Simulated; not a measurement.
# Is ScZnNi in the AlB2 type a stable metal?

Question: is the lattice of ScZnNi in the AlB2 type stable, and if so, what are its coupling constant and resistivity?

Method: DFT LDA, scalar-relativistic, plane waves, PAW; PAW set soft_1.

The structure was built from a prototype and need not be the compound's stable phase.

### 1. The starting structure

Symmetry: P-6m2, No. 187, hexagonal system. Conventional cell: a = 3.829 Å, b = 3.829 Å, c = 4.021 Å, α = 90.00°, β = 90.00°, γ = 120.00°. Sc has 6 Zn at 2.99 Å and 6 Ni at 2.99 Å nearest. Nearest to Zn lie 3 Ni at 2.21 Å and 6 Sc at 2.99 Å. Nearest to Ni lie 3 Zn at 2.21 Å and 6 Sc at 2.99 Å. Farther neighbours are not listed.

### 2. Relaxation

The structure is brought to rest under this functional.

Contents of input.yaml:

```yaml
crystal:
  lattice:
    - [3.82931, 0.0, 0.0]
    - [-1.91466, 3.31628, 0.0]
    - [0.0, 0.0, 4.02078]
  atoms:
    - { symbol: Sc, position: [0.0, 0.0, 0.0] }
    - { symbol: Zn, position: [0.33333333, 0.66666667, 0.5] }
    - { symbol: Ni, position: [0.66666667, 0.33333333, 0.5] }
kpoints:
  mp_grid: { grid: [9, 9, 8] }
hamiltonian:
  xc: lda
  pseudopotentials: { kind: paw, paw: { folder: soft_1 }, xc_functional: pbe }
scf:
  occupations: { method: gaussian, width: 0.1 }
output:
  forces: true
  stress: true
  eigenvalues: true
relax:
  adjacent_minimum: "off"
  f_tol: 0.005
  max_steps: 80
  cell: { stress_tol: 0.05 }
```

The run is started by

```bash
dft run input.yaml --threads 4 --pin off --max-ram 12288MiB --backend cpu --events-out ev --progress --plain --runs-dir out
```

Numbers of over 12 decimals in the logs are rounded to 6 here.

The program printed:

```text
Engine: dft, aarch64-unknown-linux-gnu
Pseudopotentials: kind: paw
Pseudopotential: Sc, paw, valence charge 11, recommended cutoff 420 eV (normal), soft_1/Sc.paw
Pseudopotential: Zn, paw, valence charge 12, recommended cutoff 420 eV (normal), soft_1/Zn.paw
Pseudopotential: Ni, paw, valence charge 18, recommended cutoff 420 eV (normal), soft_1/Ni.paw
Functional definition: SPW92
  exchange = slater_x
  correlation = pw_c
Crystal: 3 atoms, lattice volume = 51.060 Å³
Basis set: ecut = 420 eV, 985 PW (Γ)
Bands: 25, of which v1, the nominal top of the filled ones, is band 21 counted from 1 (20 counted from 0)
Symmetry: 12 space group operations
Space group: P-6m2 (ITA 187), of the structure as read, at distance tolerance 3.7e-5 Å
k-points: 60 of 648 (time reversal used)
Non-local potential: Sc, projectors of the file, l = 0: 3, l = 1: 2, l = 2: 3, l = 3: 1
Non-local potential: Zn, projectors of the file, l = 0: 2, l = 1: 2, l = 2: 3, l = 3: 1
Non-local potential: Ni, projectors of the file, l = 0: 3, l = 1: 2, l = 2: 3, l = 3: 1
PAW form: soft (Blöchl's): semilocal exchange-correlation on the pseudo side does not see the compensation charge
PAW frozen core: Sc, regenerated for the run's functional, and the local potential with it (the file was generated under x = pbe(κ = 0.804, μ = 0.219515), c = pbe(β = 0.066725))
PAW frozen core: Zn, regenerated for the run's functional, and the local potential with it (the file was generated under x = pbe(κ = 0.804, μ = 0.219515), c = pbe(β = 0.066725))
PAW frozen core: Ni, regenerated for the run's functional, and the local potential with it (the file was generated under x = pbe(κ = 0.804, μ = 0.219515), c = pbe(β = 0.066725))
PAW one-centre angular grid: Sc, 590 points (default); XC on 64 Gauss nodes
PAW one-centre angular grid: Zn, 590 points (default); XC on 64 Gauss nodes
PAW one-centre angular grid: Ni, 590 points (default); XC on 64 Gauss nodes
Initial density: superposition of atomic densities (chi_scale 0.1, normalization cell, long waves kept (reshape's long-wave potential 0.00 eV rms))
Initial wavefunctions: pseudopotential atomic-orbital guess
Functional: x = slater, c = lda
SCF iter   1: F=—  HF=-11109.650168 eV  |F-HF|=—  |Δ(HF+E_count)|=         —  Δρ=6.85e-2  dr2=2.60e0  ethr=3.10e-3  ⟨swp⟩=5.2  Hψ=6218  notcnv=0
preconditioner: auto → Kerker (q_TF=auto, 2.630 Å⁻¹)  [metal: Δε(μ)=0.008 eV  Ē_g=10.148 eV  σ=0.100 eV  W_gap=0.05  n_scr=20 (ndim 8)  ℏωp=28.9 eV  f_vac=0.000  D(μ)=2.78/eV (n_scr^D=22)]
SCF iter   2: F=—  HF=-11109.247181 eV  |F-HF|=—  |Δ(HF+E_count)|=   4.03e-1  Δρ=2.43e-2  dr2=5.79e-1  ethr=3.10e-3  ⟨swp⟩=2.0  Hψ=2968  notcnv=0  defer=23
SCF iter   3: F=—  HF=-11109.136583 eV  |F-HF|=—  |Δ(HF+E_count)|=   1.11e-1  Δρ=1.72e-2  dr2=2.49e-1  ethr=1.41e-3  ⟨swp⟩=2.0  Hψ=2956  notcnv=0  defer=22
SCF iter   4: F=—  HF=-11109.087462 eV  |F-HF|=—  |Δ(HF+E_count)|=   4.91e-2  Δρ=5.31e-3  dr2=6.34e-3  ethr=6.07e-4  ⟨swp⟩=2.0  Hψ=2470  notcnv=0  defer=22
SCF iter   5: F=—  HF=-11109.090250 eV  |F-HF|=—  |Δ(HF+E_count)|=   2.79e-3  Δρ=2.05e-3  dr2=2.06e-3  ethr=1.55e-5  ⟨swp⟩=2.1  Hψ=3363  notcnv=0  defer=17
SCF iter   6: F=—  HF=-11109.089825 eV  |F-HF|=—  |Δ(HF+E_count)|=   4.25e-4  Δρ=3.36e-4  dr2=1.12e-4  ethr=5.02e-6  ⟨swp⟩=2.1  Hψ=1975  notcnv=0  defer=17
SCF iter   7: F=—  HF=-11109.089846 eV  |F-HF|=—  |Δ(HF+E_count)|=   2.11e-5  Δρ=5.24e-4  dr2=1.22e-4  ethr=2.74e-7  ⟨swp⟩=2.0  Hψ=2717  notcnv=0  defer=17
SCF iter   8: F=—  HF=-11109.089841 eV  |F-HF|=—  |Δ(HF+E_count)|=   5.22e-6  Δρ=1.20e-4  dr2=6.09e-6  ethr=2.74e-7  ⟨swp⟩=2.2  Hψ=2157  notcnv=0  defer=17
SCF iter   9: F=—  HF=-11109.089824 eV  |F-HF|=—  |Δ(HF+E_count)|=   1.70e-5  Δρ=7.47e-5  dr2=2.96e-6  ethr=1.48e-8  ⟨swp⟩=2.0  Hψ=1947  notcnv=0  defer=17
SCF iter  10: F=—  HF=-11109.089823 eV  |F-HF|=—  |Δ(HF+E_count)|=   3.23e-7  Δρ=1.36e-5  dr2=1.02e-7  ethr=7.22e-9  ⟨swp⟩=2.6  Hψ=2465  notcnv=0  defer=17
SCF iter  11: F=-11109.089823 eV  HF=-11109.089823 eV  |F-HF|=5.68e-9  |Δ(HF+E_count)|=   5.07e-8  Δρ=2.94e-6  dr2=5.25e-9  ethr=2.44e-10  ⟨swp⟩=5.4  Hψ=5771  notcnv=0
SCF 1 converged in 11 iterations: F = -11109.089823 eV  dr2 = 5.25e-9
  greatest PAW one-centre occupation: 1.001 electrons in one spin orbital (limit 2), on the Ni atom at site 2 (counted from 0), in its partial waves of l = 1
relax step   1: F+E_penalty+E_count = -11109.08982334 eV  Δ(F+E_penalty+E_count) = +0.000e0 eV  max|allowed force component| = 1.110e-16 eV/Å  Δτ_max = 0.0000 Å  P = -4.423 GPa  Ω = 51.060 Å³  (11 SCF iters, dr2 threshold 1.00e-7 eV, accepted)
Crystal: 3 atoms, lattice volume = 48.878 Å³
Basis set: ecut = 420 eV, 913 PW (Γ)
Initial density: handed on by an earlier stage of this run
Initial wavefunctions: those handed on with the density
iter 1 solved again at ethr=9.68e-5 eV; its pass at ethr=3.10e-3 eV (dr2=3.97e-2 eV) is discarded
SCF iter   1: F=—  HF=-11109.325822 eV  |F-HF|=—  |Δ(HF+E_count)|=         —  Δρ=9.86e-3  dr2=3.93e-2  ethr=9.68e-5  ⟨swp⟩=1.0  Hψ=9465  notcnv=0
preconditioner: auto → Kerker (q_TF=auto, 2.650 Å⁻¹)  [metal: Δε(μ)=0.030 eV  Ē_g=10.552 eV  σ=0.100 eV  W_gap=0.16  n_scr=20 (ndim 8)  ℏωp=29.6 eV  f_vac=0.000  D(μ)=3.00/eV (n_scr^D=28)]
SCF iter   2: F=—  HF=-11109.321436 eV  |F-HF|=—  |Δ(HF+E_count)|=   4.39e-3  Δρ=3.19e-3  dr2=6.50e-3  ethr=9.59e-5  ⟨swp⟩=1.4  Hψ=1661  notcnv=0
SCF iter   3: F=—  HF=-11109.320161 eV  |F-HF|=—  |Δ(HF+E_count)|=   1.27e-3  Δρ=1.55e-3  dr2=1.56e-3  ethr=1.58e-5  ⟨swp⟩=2.0  Hψ=2057  notcnv=0
SCF iter   4: F=—  HF=-11109.319723 eV  |F-HF|=—  |Δ(HF+E_count)|=   4.38e-4  Δρ=7.36e-4  dr2=3.33e-4  ethr=3.81e-6  ⟨swp⟩=2.0  Hψ=2240  notcnv=0
SCF iter   5: F=—  HF=-11109.319637 eV  |F-HF|=—  |Δ(HF+E_count)|=   8.60e-5  Δρ=3.80e-4  dr2=7.12e-5  ethr=8.13e-7  ⟨swp⟩=2.0  Hψ=2238  notcnv=0
SCF iter   6: F=—  HF=-11109.319607 eV  |F-HF|=—  |Δ(HF+E_count)|=   3.02e-5  Δρ=8.41e-5  dr2=3.11e-6  ethr=1.74e-7  ⟨swp⟩=2.2  Hψ=1872  notcnv=0
SCF iter   7: F=-11109.319608 eV  HF=-11109.319608 eV  |F-HF|=9.27e-8  |Δ(HF+E_count)|=   5.92e-7  Δρ=2.82e-5  dr2=2.46e-7  ethr=7.32e-10  ⟨swp⟩=4.5  Hψ=7474  notcnv=0
SCF 2 converged in 7 iterations: F = -11109.319608 eV  dr2 = 2.46e-7
relax step   2: F+E_penalty+E_count = -11109.31960757 eV  Δ(F+E_penalty+E_count) = -2.298e-1 eV  max|allowed force component| = 4.009e-17 eV/Å  Δτ_max = 0.0000 Å  P = -2.096 GPa  Ω = 48.878 Å³  energy of the carried Pulay correction = +4.836e-4 eV  (7 SCF iters, dr2 threshold 3.00e-7 eV, accepted)
Crystal: 3 atoms, lattice volume = 47.880 Å³
Basis set: ecut = 420 eV, 949 PW (Γ)
[...]
relax step   5: F+E_penalty+E_count = -11109.79851711 eV  Δ(F+E_penalty+E_count) = -1.154e-1 eV  max|allowed force component| = 9.869e-17 eV/Å  Δτ_max = 0.0000 Å  P = -0.638 GPa  Ω = 45.156 Å³  energy of the carried Pulay correction = +1.288e-3 eV  (8 SCF iters, dr2 threshold 3.00e-7 eV, accepted)
relax step   6: F+E_penalty+E_count = -11109.83465392 eV  Δ(F+E_penalty+E_count) = -3.614e-2 eV  max|allowed force component| = 8.635e-17 eV/Å  Δτ_max = 0.0000 Å  P = +1.010 GPa  Ω = 43.659 Å³  energy of the carried Pulay correction = +1.647e-3 eV  (7 SCF iters, dr2 threshold 3.00e-7 eV, accepted)
relax step   7: F+E_penalty+E_count = -11109.83756797 eV  Δ(F+E_penalty+E_count) = -2.914e-3 eV  max|allowed force component| = 6.476e-17 eV/Å  Δτ_max = 0.0000 Å  P = -0.092 GPa  Ω = 43.833 Å³  energy of the carried Pulay correction = +1.588e-3 eV  (6 SCF iters, dr2 threshold 3.00e-7 eV, accepted)
relax step   8: F+E_penalty+E_count = -11109.84014455 eV  Δ(F+E_penalty+E_count) = -2.577e-3 eV  max|allowed force component| = 1.850e-17 eV/Å  Δτ_max = 0.0000 Å  P = -0.526 GPa  Ω = 43.605 Å³  energy of the carried Pulay correction = +1.635e-3 eV  (6 SCF iters, dr2 threshold 3.00e-7 eV, accepted)
relax step   9: F+E_penalty+E_count = -11109.83463830 eV  Δ(F+E_penalty+E_count) = +5.506e-3 eV  max|allowed force component| = 5.089e-17 eV/Å  Δτ_max = 0.0000 Å  P = -0.186 GPa  Ω = 43.029 Å³  energy of the carried Pulay correction = +1.774e-3 eV  (7 SCF iters, dr2 threshold 3.00e-7 eV, rejected (line search))
relax step  10: F+E_penalty+E_count = -11109.84076220 eV  Δ(F+E_penalty+E_count) = -6.177e-4 eV  max|allowed force component| = 3.701e-17 eV/Å  Δτ_max = 0.0000 Å  P = +0.074 GPa  Ω = 43.253 Å³  energy of the carried Pulay correction = +1.726e-3 eV  (10 SCF iters, accepted)
relax step  11: F+E_penalty+E_count = -11109.84079465 eV  Δ(F+E_penalty+E_count) = -3.245e-5 eV  max|allowed force component| = 8.327e-17 eV/Å  Δτ_max = 0.0000 Å  P = +0.005 GPa  Ω = 43.337 Å³  energy of the carried Pulay correction = +1.706e-3 eV  (6 SCF iters, dr2 threshold 9.60e-8 eV, accepted)
relax step  12: F+E_penalty+E_count = -11109.84081066 eV  Δ(F+E_penalty+E_count) = -1.601e-5 eV  max|allowed force component| = 9.252e-17 eV/Å  Δτ_max = 0.0000 Å  P = +0.002 GPa  Ω = 43.319 Å³  energy of the carried Pulay correction = +1.710e-3 eV  (6 SCF iters, dr2 threshold 8.04e-9 eV, accepted)
relax step  13: F+E_penalty+E_count = -11109.84343645 eV  Δ(F+E_penalty+E_count) = -2.626e-3 eV  max|allowed force component| = 8.327e-17 eV/Å  Δτ_max = 0.0000 Å  P = +0.183 GPa  Ω = 43.319 Å³  stress off target by 2.86e-1 GPa  SCF on the basis re-selected at this cell (its energy is not comparable with the rows above)  (6 SCF iters)
relax step  14: F+E_penalty+E_count = -11109.84353606 eV  Δ(F+E_penalty+E_count) = -9.961e-5 eV  max|allowed force component| = 8.943e-17 eV/Å  Δτ_max = 0.0000 Å  P = +0.008 GPa  Ω = 43.338 Å³  energy of the carried Pulay correction = -7.100e-6 eV  (6 SCF iters, dr2 threshold 2.04e-7 eV, accepted)
iter 1 solved again at ethr=1.99e-6 eV; its pass at ethr=3.10e-3 eV (dr2=8.16e-4 eV) is discarded
SCF iter   1: F=—  HF=-11109.843525 eV  |F-HF|=—  |Δ(HF+E_count)|=         —  Δρ=5.47e-6  dr2=5.27e-9  ethr=1.99e-6  ⟨swp⟩=2.3  Hψ=9494  notcnv=0
eigensolver tolerance schedule: the retry pair's looser diagonalisation over-reported the residual by 154920.74 of it (diagonalisation noise at an unbounded share of the residual, at the tolerance the schedule requests for it); recorded, not acted on — ethr = c·dr2/N_el stays at c = 1.0e-1
preconditioner: auto → none  [metal: Δε(μ)=0.035 eV  Ē_g=10.944 eV  σ=0.100 eV  W_gap=0.19  n_scr=8 (ndim 8)  ℏωp=31.4 eV  f_vac=0.000  D(μ)=2.18/eV (n_scr^D=20)]
SCF iter   2: F=—  HF=-11109.843544 eV  |F-HF|=—  |Δ(HF+E_count)|=   1.88e-5  Δρ=4.49e-6  dr2=4.02e-9  ethr=1.28e-11  ⟨swp⟩=3.6  Hψ=4171  notcnv=0
SCF iter   3: F=—  HF=-11109.843544 eV  |F-HF|=—  |Δ(HF+E_count)|=  5.77e-10  Δρ=1.76e-6  dr2=3.25e-10  ethr=9.80e-12  ⟨swp⟩=2.0  Hψ=1984  notcnv=0
SCF iter   4: F=—  HF=-11109.843544 eV  |F-HF|=—  |Δ(HF+E_count)|=  1.07e-10  Δρ=1.15e-6  dr2=3.16e-10  ethr=1.00e-12  ⟨swp⟩=2.0  Hψ=2703  notcnv=0
SCF iter   5: F=—  HF=-11109.843544 eV  |F-HF|=—  |Δ(HF+E_count)|=  4.00e-11  Δρ=4.57e-7  dr2=5.78e-11  ethr=1.00e-12  ⟨swp⟩=2.5  Hψ=1993  notcnv=0
SCF iter   6: F=-11109.843544 eV  HF=-11109.843544 eV  |F-HF|=3.64e-12  |Δ(HF+E_count)|=  9.09e-12  Δρ=1.27e-7  dr2=4.32e-12  ethr=1.00e-12  ⟨swp⟩=5.4  Hψ=6728  notcnv=0
SCF 15 converged in 6 iterations: F = -11109.843544 eV  dr2 = 4.32e-12
relax step  15: F+E_penalty+E_count = -11109.84354413 eV  Δ(F+E_penalty+E_count) = -8.064e-6 eV  max|allowed force component| = 6.322e-17 eV/Å  Δτ_max = 0.0000 Å  P = +0.008 GPa  Ω = 43.338 Å³  stress off target by 9.57e-3 GPa  SCF on the basis re-selected at this cell (its energy is not comparable with the rows above)  (6 SCF iters)
basis re-selected at this cell: Δ(F+E_penalty+E_count) = -8.064e-6 eV, ΔP = +0.000 GPa vs the last step (what re-selecting the basis moved, of the pressure what is left beyond the Pulay correction that the steps carried, after the strain that the cell walked since its last selection, with what the two solves' SCF thresholds leave and, on support functions, any second-order correction that the steps lacked; it is no m [...]
SCF converged after 6 iterations
Free energy (F): -11109.843544 eV
Harris-Foulkes:  -11109.843544 eV  (|F-HF|=3.64e-12)
Internal energy: -11109.832650 eV  (E = F + TS)
E sigma→0 (E₀):  -11109.838097 eV
Entropy (-TS):   -0.010895 eV (-3.632 meV/atom)
Fermi energy:    13.330734 eV
--- Per-component energies (eV) ---
  E_band       = -406.186010
  E_kinetic    = 702.789829
  E_local      = -5864.909021  (includes V_loc(G=0)·N_el)
  E_nonlocal   = 850.128726
  E_hartree    = 2701.851767
  E_xc         = -278.053847
  E_vxc        = -306.266881  (∫ρ·V_xc dr)
  E_paw        = -4357.821510  (= ΣΔE_a)
  E_vpaw       = -1191.632678  (= ΣTr[D̂ρ^β])
  E_aug_tail   = 0.000607  (compensation charges beyond the density's cutoff)
  E_ewald      = -4866.115389
  E_core_change = 2.296188  (= ΣΔE_core)
  E_smearing   = -0.010895  (= −TS)
  E_closure    = -0.000000  (closes the sum)
  Σ components = -11109.843544   (vs F -11109.843544, Δ=0.00e0)
--- Forces (eV/Å), atoms counted from 1 ---
  atom   1  Sc     0.00000000     0.00000000     0.00000000
  atom   2  Zn    -0.00000000    -0.00000000     0.00000000
  atom   3  Ni    -0.00000000    -0.00000000     0.00000000
  max |Σ_I F_I| component: 7.86e-17 eV/Å
--- Stress (GPa, compression-positive) ---
        0.009569       0.000000       0.000000
       -0.000000       0.009569       0.000000
        0.000000       0.000000       0.005316
  P = ⅓ Tr σ = 0.0082 GPa (0.082 kbar)
--- Band table (eV; the first three rows and the last of 60) ---
  k-point 0: bands = [... 17 lower, 12.0433, 12.0433, 13.2220, 13.2220, 13.6969, 16.8902, 16.8902, 18.2769]
  k-point 1: bands = [... 17 lower, 11.8726, 11.8726, 13.5728, 13.5728, 13.9740, 16.3649, 16.3649, 18.3957]
  k-point 2: bands = [... 17 lower, 11.5719, 11.5719, 14.2869, 14.3794, 14.3794, 15.6217, 15.6217, 18.0444]
  k-point 59: bands = [... 17 lower, 11.7423, 11.8382, 13.0985, 13.2313, 13.6105, 13.9924, 16.9281, 17.5925]
--- Relaxed structure (13 steps of the walk, 12 accepted, 2 SCFs on fresh bases) ---
  F+E_penalty+E_count = -11109.84354413 eV   max|allowed force component| = 6.322e-17 eV/Å   (the final SCF, on the basis selected at the relaxed cell)
  cell:  # Å, volume = 43.3383 Å³
    - [4.134377, 3.1167279892668102e-6, 0.0]
    - [-2.067191, 3.580474, 0.0]
    - [0.0, 0.0, 2.927663]
  atoms:
    - { symbol: Sc, position: [0, 0, 0.0] }
    - { symbol: Zn, position: [0.333333, 0.666667, 0.5] }
    - { symbol: Ni, position: [0.666667, 0.333333, 0.5] }
```

Elapsed: 43 s, on 4 threads of Arm Neoverse V1, shared host; peak memory 0.46 GiB.

This run has no spin polarisation, although Ni can carry a moment.

Step by step:

```tsv
step	energy less that of the first step (eV)	largest force component (eV/Å)	pressure (GPa)	volume (Å³)
1	0.0000	0.0000	-4.42	51.06
2	-0.2298	0.0000	-2.10	48.88
3	-0.4424	0.0000	-2.45	47.88
4	-0.5933	0.0000	0.10	45.92
5	-0.7087	0.0000	-0.64	45.16
6	-0.7448	0.0000	1.01	43.66
7	-0.7477	0.0000	-0.09	43.83
8	-0.7503	0.0000	-0.53	43.61
9	-0.7448	0.0000	-0.19	43.03
10	-0.7509	0.0000	0.07	43.25
11	-0.7510	0.0000	0.00	43.34
12	-0.7510	0.0000	0.00	43.32
13*	-0.7536	0.0000	0.18	43.32
14	-0.7537	0.0000	0.01	43.34
15*	-0.7537	0.0000	0.01	43.34
```

Relaxation steps marked * repeat the geometry before them on a plane-wave basis chosen anew for their cell, so energy and pressure can jump there. Relaxation step 9 was tried and not accepted.

The run keeps the 12 symmetry operations that it works with, so distortions that break them were not tested.

```tsv
cell as run	before	after	change
a (Å)	3.829	4.134	+8.0 %
b (Å)	3.829	4.134	+8.0 %
c (Å)	4.021	2.928	-27.2 %
volume (Å³/atom)	17.02	14.45	-15.1 %
```

The relaxed structure:

```xyz
3
Lattice="4.1344 0.0000 0.0000 -2.0672 3.5805 0.0000 0.0000 0.0000 2.9277" Properties=species:S:1:pos:R:3 pbc="T T T"
Sc    0.0000    0.0000    0.0000
Zn    0.0000    2.3870    1.4638
Ni    2.0672    1.1935    1.4638
```

This step gave:

```yaml
pressure: 0.008151 GPa
volume_per_atom: 14.45 Å³/atom
metallic_on_mesh: yes
gap_on_the_k_mesh: 0 eV
```

The largest force is now zero by symmetry and the largest stress component 0.0096 GPa.

### 3. Relaxing cell and atoms

The cell moved far, so the relaxation is started again from the new cell to confirm it.

input.yaml, the sections that differ from step 2:

```yaml
crystal:
  lattice:
    - [4.1343769157, 3.1167e-06, 0.0]
    - [-2.067191157, 3.5804738794, 0.0]
    - [0.0, 0.0, 2.927662707]
  atoms:
    - { symbol: Sc, position: [0.0, 0.0, 0.0] }
    - { symbol: Zn, position: [0.3333333333, 0.6666666667, 0.5] }
    - { symbol: Ni, position: [0.6666666667, 0.3333333333, 0.5] }
kpoints:
  mp_grid: { grid: [9, 9, 10] }
# hamiltonian, scf, output, relax: as in step 2
```

The program printed:

```text
[the first part of the log is left out]
  E_paw        = -4358.029621  (= ΣΔE_a)
  E_vpaw       = -1192.044530  (= ΣTr[D̂ρ^β])
  E_aug_tail   = 0.000635  (compensation charges beyond the density's cutoff)
  E_ewald      = -4847.451507
  E_core_change = 2.296188  (= ΣΔE_core)
  E_smearing   = -0.012187  (= −TS)
  E_closure    = 0.000000  (closes the sum)
  Σ components = -11109.847595   (vs F -11109.847595, Δ=0.00e0)
[...]
--- Stress (GPa, compression-positive) ---
       -0.000399      -0.000000       0.000000
       -0.000000      -0.000399       0.000000
        0.000000       0.000000       0.009997
  P = ⅓ Tr σ = 0.0031 GPa (0.031 kbar)
--- Band table (eV; the first three rows and the last of 72) ---
[...]
--- Relaxed structure (5 steps of the walk, 5 accepted, 1 SCFs on fresh bases) ---
[...]
cell:  # Å, volume = 43.6692 Å³
    - [4.111906, 3.099765361986966e-6, 0.0]
    - [-2.055956, 3.561014, 0.0]
    - [0.0, 0.0, 2.982349]
  atoms:
    - { symbol: Sc, position: [0, 0, 0.0] }
    - { symbol: Zn, position: [0.333333, 0.666667, 0.500000] }
    - { symbol: Ni, position: [0.666667, 0.333333, 0.500000] }
```

Run time: 14 s. Hardware: 4 threads; peak memory 0.46 GiB.

Relaxation path:

```tsv
step	energy less that of the first step (eV)	largest force component (eV/Å)	pressure (GPa)	volume (Å³)
1	0.0000	0.0000	0.08	43.34
2	-0.0010	0.0000	-0.13	43.50
3	-0.0020	0.0000	0.38	43.57
4	-0.0021	0.0000	-0.06	43.70
5	-0.0022	0.0000	0.00	43.67
6	-0.0022	0.0000	0.00	43.67
```

The log counts 1 steps on a newly chosen plane-wave basis, not all of them marked here; energy and pressure can jump at such steps.

```tsv
conventional cell, symmetrised	before	after	change
a (Å)	4.134	4.112	-0.5 %
b (Å)	4.134	4.112	-0.5 %
c (Å)	2.928	2.982	+1.9 %
volume (Å³/atom)	14.45	14.56	+0.8 %
```

The relaxed structure:

```cif
data_structure
_symmetry_space_group_name_H-M 'P 1'
_symmetry_Int_Tables_number 1
_cell_length_a 4.1119
_cell_length_b 4.1119
_cell_length_c 2.9823
_cell_angle_alpha 90.000
_cell_angle_beta 90.000
_cell_angle_gamma 120.000
_cell_volume 43.67
loop_
_atom_site_label
_atom_site_type_symbol
_atom_site_fract_x
_atom_site_fract_y
_atom_site_fract_z
_atom_site_occupancy
Sc1 Sc 0.00000 0.00000 0.00000 1
Zn2 Zn 0.33333 0.66667 0.50000 1
Ni3 Ni 0.66667 0.33333 0.50000 1
```

Numbers from this step:

- pressure: 0.003066 GPa
- volume per atom: 14.56 Å³/atom

The largest force is now zero by symmetry and the largest stress component 0.0100 GPa.

[end of part 1 of 3]

[Logs are printed without paths, hosts, clocks, repeated set-up lines and the standing remarks that a program may print on its own settings, such as how far it seeks lower states.]

[Hosts, paths, dates, database ids (printed as entryN), source tags and the programs' standing remarks are cut or masked in the printed files.]
